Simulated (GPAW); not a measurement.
K3RbCl4 (ordered alloy, started on the rocksalt lattice) (Pm-3m), treated twice.

The structure was built from a prototype and need not be the compound's stable phase.

```cif
data_structure
_symmetry_space_group_name_H-M 'P 1'
_symmetry_Int_Tables_number 1
_cell_length_a 6.1673
_cell_length_b 6.1673
_cell_length_c 6.1673
_cell_angle_alpha 90.000
_cell_angle_beta 90.000
_cell_angle_gamma 90.000
_cell_volume 234.57
loop_
_atom_site_label
_atom_site_type_symbol
_atom_site_fract_x
_atom_site_fract_y
_atom_site_fract_z
_atom_site_occupancy
K1 K 0.50000 0.00000 0.00000 1
Cl2 Cl 0.00000 0.50000 0.50000 1
K3 K 0.00000 0.50000 0.00000 1
Cl4 Cl 0.50000 0.00000 0.50000 1
K5 K 0.00000 0.00000 0.50000 1
Cl6 Cl 0.50000 0.50000 0.00000 1
Rb7 Rb 0.50000 0.50000 0.50000 1
Cl8 Cl 0.00000 0.00000 0.00000 1
```

The structure was relaxed with LDA. The structure type comes from a generator and need not be one that this composition takes. The runs that relaxed it are not among those shown.

The first (GPAW, G0W0 on LDA, PAW, 2×2×2 mesh, 177 bands, screening to 48 eV, Godby-Needs plasmon pole) moved the gap on the mesh from 4.96 eV to 7.66 eV.

Question: What gap does the second give (GPAW, one-shot HSE06 on LDA, PAW, 2×2×2 mesh, static)?

6.75 eV, that is −0.90 eV from the first. A hybrid holds a fixed share of exchange, and no screening is computed.

The 2×2×2 mesh is coarse for this cell, which bears on the long-range parts of exchange and screening.

Wall times in the study that this comes from, which may hold more runs than are used here (GPAW, K3RbCl4, 8 atoms, cutoff 450 eV), all on 4 MPI ranks of Arm Neoverse V1, shared host:

| run | level | k-mesh | bands | screening cutoff | frequencies | wall time |
| --- | --- | --- | --- | --- | --- | --- |
| SCF | LDA | 4×4×4 | – | – | – | 34 s |
| states at fixed density | LDA | 2×2×2 | 391 | – | – | 2 min |
| G0W0 | LDA | 2×2×2 | 177 | 48 eV | plasmon pole | 19 s |
| hybrid levels | HSE06 on LDA | 2×2×2 | – | – | – | 3.9 s |

Each time is that of one step. Some steps read the files of earlier runs, which need not all be listed here.

[Paths, hosts, dates, memory and timing lines, banners, echoed tables and standing remarks are left out of the program output.]

[Logs are printed without paths, hosts, clocks, repeated set-up lines and the standing remarks that a program may print on its own settings, such as how far it seeks lower states.]

[Runs of the session that timed out or met a known fault of the program may be left out.]

[Hosts, paths, dates, database ids (printed as entryN), source tags and the programs' standing remarks are cut or masked in the printed files.]
